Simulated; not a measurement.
# PtSeS monolayer, Janus under biaxial strain in the plane of the sheet, part 2 of 2

Wanted: the shifts of the zone-centre modes of PtSeS monolayer, Janus with strain.

DFT PBEsol, scalar-relativistic, plane waves, PAW; PAW set soft_1.

So far. Step 4 (Tight relaxation): The largest force component left is 0.41 meV/Å, within the tolerances set.

**5. Zone-centre response at rest**

The force constants come from the linear response of the density to a displacement.

The modes at rest are the reference of the series.

Contents of input.yaml:

```yaml
crystal:
  lattice:
    - [3.6159816608, 0.0, 0.0]
    - [-1.8079908304, 3.1315319779, 0.0]
    - [0.0, 0.0, 30.0]
  atoms:
    - { symbol: Pt, position: [0.0, 0.0, 0.3337077717] }
    - { symbol: S, position: [0.3333333333, 0.6666666667, 0.373437512] }
    - { symbol: Se, position: [0.6666666667, 0.3333333333, 0.289521383] }
  periodic: [true, true, false]
kpoints:
  mp_grid: { grid: [9, 9, 1] }
hamiltonian:
  xc: pbesol
  pseudopotentials: { kind: paw, paw: { folder: soft_1 }, xc_functional: pbe }
scf:
  occupations: { method: fixed }
output:
  eigenvalues: true
phonons:
  method: dfpt
```

On the command line:

```sh
$ dft run input.yaml --threads 4 --pin off --max-ram 16384MiB --backend cpu --events-out ev --progress --plain --runs-dir out
```

Numbers of over 12 decimals in the logs are rounded to 6 here.

Log:

```text
[...]
Crystal: 3 atoms, lattice volume = 339.707 Å³
Basis set: ecut = 420 eV, 6569 PW (Γ), exchange–correlation on 50×50×432 points (8 copies of the dense FFT grid, shifted against one another)
Bands: 24, of which v1, the nominal top of the filled ones, is band 20 counted from 1 (19 counted from 0)
Symmetry: 6 space group operations
k-points: 25 of 81 (irreducible under 2 space group operations, time reversal used)
[...]
SCF iter   1: F=—  HF=-18696.724430 eV  |F-HF|=—  |Δ(HF+E_count)|=         —  Δρ=3.77e-2  dr2=5.66e0  ethr=3.10e-3  ⟨swp⟩=6.9  Hψ=3133  notcnv=0  defer=49
[...]
SCF iter  14: F=-18695.600418 eV  HF=-18695.600418 eV  |F-HF|=5.09e-11  |Δ(HF+E_count)|=  2.91e-11  Δρ=1.87e-8  dr2=1.18e-12  ethr=1.00e-12  ⟨swp⟩=23.8  Hψ=6112  notcnv=0
SCF 1 converged in 14 iterations: F = -18695.600418 eV  dr2 = 1.18e-12
[...]
DFPT response loops at Γ: preconditioner auto → none (the input reference at scf.mixing.eps_inf says where Resta's filter doesn't serve); β = 0.50; Broyden in place of MSR1
SCF converged after 14 iterations
Free energy (F): -18695.600418 eV
[...]
Internal energy: -18695.600418 eV  (E = F + TS)
E sigma→0 (E₀):  -18695.600418 eV
Fermi energy:    -5.976649 eV
[...]
--- Band table (eV; the first three rows and the last of 25) ---
  k-point 0: bands = [... 16 lower, -7.1946, -6.5942, -6.1456, -6.1456, -2.8252, -2.8252, -1.1475, -0.4200]
  k-point 1: bands = [... 16 lower, -7.5910, -6.5389, -6.1200, -6.0151, -3.6169, -3.0313, -0.8010, -0.0247]
  k-point 2: bands = [... 16 lower, -8.1471, -6.4730, -6.2973, -6.0805, -4.4619, -3.2740, -0.1580, 0.1590]
  k-point 24: bands = [... 16 lower, -8.2322, -7.6742, -7.2876, -6.1863, -4.3307, -3.6217, 0.4253, 1.0285]
--- Phonons (Γ-DFPT): 6 representative perturbations + reference, on 25 of 81 k-points (Σ response iterations 33) ---
  k mesh reduced under 2 symmetry operations, with k and −k counted as one. Each operation leaves every solved perturbation unchanged. A smaller set is not used because it would not reduce the number of displacements times k-points to solve
  ASR residual: 3.569e-5 → 0.000e0 eV/Å²; symmetrization residual: 1.546e-5 eV/Å²
  ASR residual per site (eV/Å²): 9.36e-6 3.57e-5 1.27e-5
  Γ frequencies (cm⁻¹): 0.00 0.00 0.00 208.86 208.86 224.10 295.20 295.20 319.88
  non-analytic LO–TO correction: not included (Born effective charges unavailable; polar crystals: no LO–TO splitting at Γ)
```

Elapsed: 49 s, on 4 threads of Arm Neoverse V2, shared host; peak memory 1.2 GiB; 3.1 min of CPU time.

This step gave:

| Item | Value |
| --- | --- |
| sum-rule residual before enforcement | 3.57e-5 eV/Å² |
| point group | 3m |
| highest optical mode at the zone centre (no LO-TO term) | 319.9 cm⁻¹ |
| lowest optical zone-centre mode | 208.9 cm⁻¹ |

Without the LO-TO term. Patterns of degenerate modes are one choice out of their space. The modes at Γ (shares of kinetic energy by element, %):

| mode | frequency (cm⁻¹) | symmetry | Pt % | S % | Se % |
| --- | --- | --- | --- | --- | --- |
| 1 | 0.0 | acoustic | 64 | 10 | 26 |
| 2 | 0.0 | acoustic | 64 | 10 | 26 |
| 3 | 0.0 | acoustic | 64 | 10 | 26 |
| 4 | 208.9 | E | 18 | 8 | 73 |
| 5 | 208.9 | E | 18 | 8 | 73 |
| 6 | 224.1 | A1 | 23 | 2 | 74 |
| 7 | 295.2 | E | 18 | 81 | 1 |
| 8 | 295.2 | E | 18 | 81 | 1 |
| 9 | 319.9 | A1 | 13 | 87 | 0 |

Displacements in mode 5 (208.9 cm⁻¹), the largest set to 1:
```
Pt1 -0.32  0.00  0.00
S2  -0.53  0.00  0.00
Se3  1.00  0.00  0.00
```

Displacements in mode 8 (295.2 cm⁻¹), the largest set to 1:
```
Pt1 -0.19  0.00  0.00
S2   1.00  0.00  0.00
Se3  0.07  0.00  0.00
```

Before it was imposed, the acoustic sum rule was missed by 3.6e-5 eV/Å². Small misses are needed for a sound result but don't prove that mesh and cutoff are converged. The lowest optical mode is real, 209 cm⁻¹.

**6. Relaxation of a member: biaxial strain of +5 % in the plane of the sheet**

The cell takes a biaxial strain of +5 % in the plane of the sheet. The cell is held, and the atoms relax in it.

input.yaml, the sections that differ from step 5:

```yaml
crystal:
  lattice:
    - [3.7967807438, 0.0, 0.0]
    - [-1.8983903719, 3.2881085768, 0.0]
    - [0.0, 0.0, 30.0]
  atoms:
    - { symbol: Pt, position: [0.0, 0.0, 0.3335281689] }
    - { symbol: S, position: [0.3333333333, 0.6666666667, 0.3707562985] }
    - { symbol: Se, position: [0.6666666667, 0.3333333333, 0.2923821993] }
  periodic: [true, true, false]
output:
  forces: true
  stress: true
  eigenvalues: true
relax:
  adjacent_minimum: "off"
  f_tol: 0.001
  max_steps: 60
# kpoints, hamiltonian, scf: as in step 5
# phonons: removed
```

Log:

```text
[...]
--- Relaxed structure (6 steps of the walk, 6 accepted, 0 SCFs on fresh bases) ---
  F+E_penalty+E_count = -18695.43154846 eV   max|allowed force component| = 7.547e-6 eV/Å
  cell:  # Å, volume = 374.5268 Å³
    - [3.796781, 0.0, 0.0]
    - [-1.898390, 3.288109, 0.0]
    - [0.0, 0.0, 30.0]
  atoms:
    - { symbol: Pt, position: [0, 0, 0.333494] }
    - { symbol: S, position: [0.333333, 0.666667, 0.370091] }
    - { symbol: Se, position: [0.666667, 0.333333, 0.293081] }
[key lines of the parts left out:]
SCF converged after 5 iterations
Free energy (F): -18695.431548 eV
Fermi energy:    -5.924105 eV
P = ½ c Tr σ = -4.3932 N/m
```

Run time: 16 s. Hardware: 4 threads; peak memory 0.68 GiB.

The steps of the relaxation:

```csv
step,energy less that of the first step (eV),largest force component (eV/Å)
1,0.0000,0.2381
2,-0.0013,0.2294
3,-0.0045,0.0073
4,-0.0045,0.0073
5,-0.0045,0.0011
6,-0.0045,0.0000
```

Forces are held to the 6 operations that the run works with; a distortion that breaks them can't arise in this run.

The atoms that moved most (Å):

| atom | dx | dy | dz | length |
| --- | --- | --- | --- | --- |
| Se3 | 0.000 | 0.000 | 0.021 | 0.021 |
| S2 | 0.000 | 0.000 | -0.020 | 0.020 |

Final coordinates:

```xyz
3
Lattice="3.7968 0.0000 0.0000 -1.8984 3.2881 0.0000 0.0000 0.0000 30.0000" Properties=species:S:1:pos:R:3
Pt    0.0000    0.0000   10.0048
S     0.0000    2.1921   11.1027
Se    1.8984    1.0960    8.7924
```

Numbers from this step:

* gap on the k-mesh: 1.251 eV
* area per atom: 4.161 Å²

The largest force component left is 0.010 meV/Å.

**7. Modes of this member: biaxial strain of +5 % in the plane of the sheet**

The zone-centre modes follow for biaxial strain of +5 % in the plane of the sheet.

input.yaml, the sections that differ from step 6:

```yaml
crystal:
  lattice:
    - [3.7967807438, 0.0, 0.0]
    - [-1.8983903719, 3.2881085768, 0.0]
    - [0.0, 0.0, 30.0]
  atoms:
    - { symbol: Pt, position: [0.0, 0.0, 0.3334944682] }
    - { symbol: S, position: [0.3333333333, 0.6666666667, 0.3700912732] }
    - { symbol: Se, position: [0.6666666667, 0.3333333333, 0.2930809254] }
  periodic: [true, true, false]
output:
  eigenvalues: true
phonons:
  method: dfpt
# kpoints, hamiltonian, scf: as in step 6
# relax: removed
```

Log:

```text
[...]
Crystal: 3 atoms, lattice volume = 374.527 Å³
Basis set: ecut = 420 eV, 7301 PW (Γ), exchange–correlation on 54×54×432 points (8 copies of the dense FFT grid, shifted against one another)
Bands: 24, of which v1, the nominal top of the filled ones, is band 20 counted from 1 (19 counted from 0)
Symmetry: 6 space group operations
k-points: 25 of 81 (irreducible under 2 space group operations, time reversal used)
[...]
SCF iter   1: F=—  HF=-18696.572580 eV  |F-HF|=—  |Δ(HF+E_count)|=         —  Δρ=3.62e-2  dr2=5.98e0  ethr=3.10e-3  ⟨swp⟩=7.4  Hψ=3109  notcnv=0  defer=49
[...]
SCF iter  15: F=-18695.431548 eV  HF=-18695.431548 eV  |F-HF|=4.73e-11  |Δ(HF+E_count)|=  2.18e-11  Δρ=3.17e-8  dr2=6.44e-12  ethr=1.00e-12  ⟨swp⟩=22.4  Hψ=6324  notcnv=0
SCF 1 converged in 15 iterations: F = -18695.431548 eV  dr2 = 6.44e-12
[...]
SCF converged after 15 iterations
Free energy (F): -18695.431548 eV
[...]
Internal energy: -18695.431548 eV  (E = F + TS)
E sigma→0 (E₀):  -18695.431548 eV
Fermi energy:    -5.924107 eV
[...]
--- Band table (eV; the first three rows and the last of 25) ---
  k-point 0: bands = [... 16 lower, -6.9224, -6.5201, -6.4674, -6.4674, -3.1379, -3.1379, -1.3676, -0.5786]
  k-point 1: bands = [... 16 lower, -7.5282, -6.4706, -6.4227, -6.1467, -3.8105, -3.3146, -0.9744, -0.1875]
  k-point 2: bands = [... 16 lower, -8.1016, -6.6971, -6.5226, -5.9241, -4.6734, -3.5030, -0.3984, -0.1938]
  k-point 24: bands = [... 16 lower, -8.4344, -7.5700, -7.3469, -6.1904, -4.2736, -4.0579, 0.0469, 0.8607]
[...]
ASR residual: 8.760e-5 → 0.000e0 eV/Å²; symmetrization residual: 4.205e-5 eV/Å²
  ASR residual per site (eV/Å²): 8.76e-5 4.14e-5 1.25e-5
  Γ frequencies (cm⁻¹): 0.00 0.00 0.00 196.59 196.59 214.99 258.99 258.99 297.23
[...]
```

It took 51 s on 4 threads; peak memory 1.3 GiB; 3.2 min of CPU time.

This step gave:

* sum-rule residual before enforcement: 8.76e-5 eV/Å²
* highest optical mode at the zone centre (no LO-TO term): 297.2 cm⁻¹
* lowest optical zone-centre mode: 196.6 cm⁻¹

Without the LO-TO term. Patterns of degenerate modes are one choice out of their space. Modes at Γ, with each element's share of the kinetic energy:

| mode | frequency (cm⁻¹) | symmetry | Pt % | S % | Se % |
| --- | --- | --- | --- | --- | --- |
| 1 | 0.0 | acoustic | 64 | 10 | 26 |
| 2 | 0.0 | acoustic | 64 | 10 | 26 |
| 3 | 0.0 | acoustic | 64 | 10 | 26 |
| 4 | 196.6 | E | 23 | 3 | 74 |
| 5 | 196.6 | E | 23 | 3 | 74 |
| 6 | 215.0 | A1 | 21 | 5 | 74 |
| 7 | 259.0 | E | 13 | 87 | 0 |
| 8 | 259.0 | E | 13 | 87 | 0 |
| 9 | 297.2 | A1 | 15 | 84 | 0 |

The lowest optical mode is real, 197 cm⁻¹, and the highest lies at 297.2 cm⁻¹.

Between step 5 and this run (strain 5 %) the value for the highest optical mode at the zone centre (no LO-TO term) moves from 320 cm⁻¹ to 297 cm⁻¹ (-7 %).

**8. A member of the series: biaxial strain of -3 % in the plane of the sheet**

The cell takes a biaxial strain of -3 % in the plane of the sheet. The cell is held, and the atoms relax in it.

input.yaml, the sections that differ from step 7:

```yaml
crystal:
  lattice:
    - [3.507502211, 0.0, 0.0]
    - [-1.7537511055, 3.0375860185, 0.0]
    - [0.0, 0.0, 30.0]
  atoms:
    - { symbol: Pt, position: [0.0, 0.0, 0.3338279354] }
    - { symbol: S, position: [0.3333333333, 0.6666666667, 0.3748248093] }
    - { symbol: Se, position: [0.6666666667, 0.3333333333, 0.2880139221] }
  periodic: [true, true, false]
output:
  forces: true
  stress: true
  eigenvalues: true
relax:
  adjacent_minimum: "off"
  f_tol: 0.001
  max_steps: 60
# kpoints, hamiltonian, scf: as in step 7
# phonons: removed
```

Log:

```text
[...]
Crystal: 3 atoms, lattice volume = 319.630 Å³
Basis set: ecut = 420 eV, 6215 PW (Γ), exchange–correlation on 48×48×432 points (8 copies of the dense FFT grid, shifted against one another)
Bands: 24, of which v1, the nominal top of the filled ones, is band 20 counted from 1 (19 counted from 0)
Symmetry: 6 space group operations
[...]
--- Relaxed structure (6 steps of the walk, 6 accepted, 0 SCFs on fresh bases) ---
  F+E_penalty+E_count = -18695.53464058 eV   max|allowed force component| = 1.103e-5 eV/Å
  cell:  # Å, volume = 319.6302 Å³
    - [3.507502, 0.0, 0.0]
    - [-1.753751, 3.037586, 0.0]
    - [0.0, 0.0, 30.0]
  atoms:
    - { symbol: Pt, position: [0, 0, 0.333896] }
    - { symbol: S, position: [0.333333, 0.666667, 0.375537] }
    - { symbol: Se, position: [0.666667, 0.333333, 0.287234] }
[key lines of the parts left out:]
SCF converged after 5 iterations
Free energy (F): -18695.534641 eV
Fermi energy:    -5.848217 eV
P = ½ c Tr σ = 3.2271 N/m
```

Elapsed: 14 s, on 4 threads; peak memory 0.62 GiB; 52 s of CPU time.

Relaxation path:

```
step  energy less that of the first step (eV)  largest force component (eV/Å)
   1                                   0.0000                          0.3300
   2                                  -0.0056                          0.1486
   3                                  -0.0068                          0.0055
   4                                  -0.0068                          0.0055
   5                                  -0.0068                          0.0019
   6                                  -0.0068                          0.0000
```

The run keeps the 6 symmetry operations that it works with, so distortions that break them were not tested.

The atoms that moved most (Å):

```
atom     dx     dy      dz  length
 Se3  0.000  0.000  -0.023   0.023
  S2  0.000  0.000   0.021   0.021
```

Final coordinates:

```xyz
3
Lattice="3.5075 0.0000 0.0000 -1.7538 3.0376 0.0000 0.0000 0.0000 30.0000" Properties=species:S:1:pos:R:3
Pt    0.0000    0.0000   10.0169
S     0.0000    2.0251   11.2661
Se    1.7538    1.0125    8.6170
```

This step gave:

```
gap on the k-mesh : 1.454 eV
area per atom     : 3.551 Å²
```

The largest force component left is 0.0100 meV/Å.

**9. Zone-centre modes of the member: biaxial strain of -3 % in the plane of the sheet**

The zone-centre modes follow for biaxial strain of -3 % in the plane of the sheet.

input.yaml, the sections that differ from step 8:

```yaml
crystal:
  lattice:
    - [3.507502211, 0.0, 0.0]
    - [-1.7537511055, 3.0375860185, 0.0]
    - [0.0, 0.0, 30.0]
  atoms:
    - { symbol: Pt, position: [0.0, 0.0, 0.3338955698] }
    - { symbol: S, position: [0.3333333333, 0.6666666667, 0.3755369177] }
    - { symbol: Se, position: [0.6666666667, 0.3333333333, 0.2872341793] }
  periodic: [true, true, false]
output:
  eigenvalues: true
phonons:
  method: dfpt
# kpoints, hamiltonian, scf: as in step 8
# relax: removed
```

Log:

```text
[...]
Crystal: 3 atoms, lattice volume = 319.630 Å³
Basis set: ecut = 420 eV, 6215 PW (Γ), exchange–correlation on 48×48×432 points (8 copies of the dense FFT grid, shifted against one another)
Bands: 24, of which v1, the nominal top of the filled ones, is band 20 counted from 1 (19 counted from 0)
Symmetry: 6 space group operations
k-points: 25 of 81 (irreducible under 2 space group operations, time reversal used)
[...]
k-point 2: bands = [... 16 lower, -8.2003, -6.5681, -6.1015, -6.0118, -4.3461, -3.1416, -0.0727, 0.4419]
  k-point 24: bands = [... 16 lower, -8.0520, -7.7817, -7.1969, -6.1354, -4.3941, -3.3756, 0.5668, 1.1274]
[...]
ASR residual: 1.274e-4 → 0.000e0 eV/Å²; symmetrization residual: 2.163e-5 eV/Å²
  ASR residual per site (eV/Å²): 1.27e-4 2.75e-5 1.24e-5
  Γ frequencies (cm⁻¹): 0.00 0.00 0.00 210.48 210.48 224.90 311.83 311.83 328.83
[...]
[key lines of the parts left out:]
SCF converged after 15 iterations
Free energy (F): -18695.534641 eV
Fermi energy:    -5.848219 eV
```

It took 40 s on 4 threads; peak memory 1.1 GiB; 2.5 min of CPU time.

This step gave:

| Property | Result |
| --- | --- |
| sum-rule residual before enforcement | 1.27e-4 eV/Å² |
| highest optical mode at the zone centre (no LO-TO term) | 328.8 cm⁻¹ |
| lowest optical zone-centre mode | 210.5 cm⁻¹ |

Without the LO-TO term. Patterns of degenerate modes are one choice out of their space. Modes at Γ, with each element's share of the kinetic energy:

| mode | frequency (cm⁻¹) | symmetry | Pt % | S % | Se % |
| --- | --- | --- | --- | --- | --- |
| 1 | 0.0 | acoustic | 64 | 10 | 26 |
| 2 | 0.0 | acoustic | 64 | 10 | 26 |
| 3 | 0.0 | acoustic | 64 | 10 | 26 |
| 4 | 210.5 | E | 17 | 11 | 73 |
| 5 | 210.5 | E | 17 | 11 | 73 |
| 6 | 224.9 | A1 | 25 | 1 | 74 |
| 7 | 311.8 | E | 19 | 79 | 2 |
| 8 | 311.8 | E | 19 | 79 | 2 |
| 9 | 328.8 | A1 | 11 | 88 | 0 |

Displacements in mode 4 (210.5 cm⁻¹), the largest set to 1:
```
Pt1 -0.31  0.03  0.00
S2  -0.60  0.06  0.00
Se3  1.00 -0.09  0.00
```

Displacements in mode 9 (328.8 cm⁻¹), the largest set to 1:
```
Pt1  0.00  0.00 -0.15
S2   0.00  0.00  1.00
Se3  0.00  0.00 -0.04
```

The lowest optical mode is real, 210 cm⁻¹, and the highest lies at 328.8 cm⁻¹.

Between step 5 and this run (strain -3 %) the value for the highest optical mode at the zone centre (no LO-TO term) moves from 320 cm⁻¹ to 329 cm⁻¹ (+3 %).

**10. All members side by side**

The members are set side by side, also those not shown above.

Energies are extrapolated to zero smearing, and E0 is that at rest; the cell is clamped and the atoms are relaxed. State of the crystal along the series:

```
strain (%)  E - E0 (meV/atom)  gap on mesh (eV)
        -3              21.93             1.454
        -2              9.682             1.559
        -1              2.403             1.544
         0                  0             1.515
         1              2.361             1.475
         2               9.35             1.429
         3               20.8             1.379
         4              36.51             1.322
         5              56.29             1.251
```

Optical modes are counted from below at rest and tracked from member to member by their patterns, and modes that stay within 0.3 cm⁻¹ of each other stand once; labels, where given, are those at rest; the cell is clamped and the atoms are relaxed. Optical modes along the series:

```csv
strain (%),optical mode 1 E (cm⁻¹),optical mode 2 A1 (cm⁻¹),optical mode 3 E (cm⁻¹),optical mode 4 A1 (cm⁻¹)
-3,210.5,224.9,311.8,328.8
-2,210.4,225,306.9,326.2
-1,209.9,224.7,301.3,323.2
0,208.9,224.1,295.2,319.9
1,207.4,223.1,288.6,316.1
2,205.4,221.7,281.6,312
3,203,219.9,274.3,307.5
4,200,217.6,266.7,302.6
5,196.6,215,259,297.2
```

Value and slope at zero strain of a cubic (a lower polynomial where under five rows exist) through the rows within 2 % of rest. Slopes at rest:

```
             mode  frequency (cm⁻¹)  shift per percent of strain (cm⁻¹)
 optical mode 1 E             208.9                               -1.25
optical mode 2 A1             224.1                               -0.81
 optical mode 3 E             295.2                               -6.36
optical mode 4 A1             319.9                               -3.53
```

**11. What came out**

```
members                                                          : 9
highest optical mode at the zone centre (no LO-TO term), at rest : 319.9 cm⁻¹
optical mode 1 E, shift per percent                              : -1.25 cm⁻¹
optical mode 2 A1, shift per percent                             : -0.81 cm⁻¹
optical mode 3 E, shift per percent                              : -6.36 cm⁻¹
optical mode 4 A1, shift per percent                             : -3.53 cm⁻¹
```

In words: Within 2 % of rest optical mode 1 E and optical mode 2 A1 bend away from a straight line, so a single slope holds only near rest. The fastest shift in the table of slopes is -6.4 cm⁻¹ for each percent (optical mode 3 E). These are harmonic frequencies at zero temperature: anharmonic shifts, linewidths and thermal expansion are left out. Spin-orbit coupling is left out, which can matter for the heavy elements here. The starting cell was built on a prototype and not taken from a measurement. The PAW files were made for PBE; the program adapts parts of them to the functional of the run, but their partial waves stay those of PBE, an approximation that was not tested in this session. Only the zone centre was solved, so an instability at another wavevector cannot show here. In a sheet the LO-TO splitting vanishes at the zone centre, so no such term is missing here.

[Logs are printed without paths, hosts, clocks, repeated set-up lines and the standing remarks that a program may print on its own settings, such as how far it seeks lower states.]

[Hosts, paths, dates, database ids (printed as entryN), source tags and the programs' standing remarks are cut or masked in the printed files.]
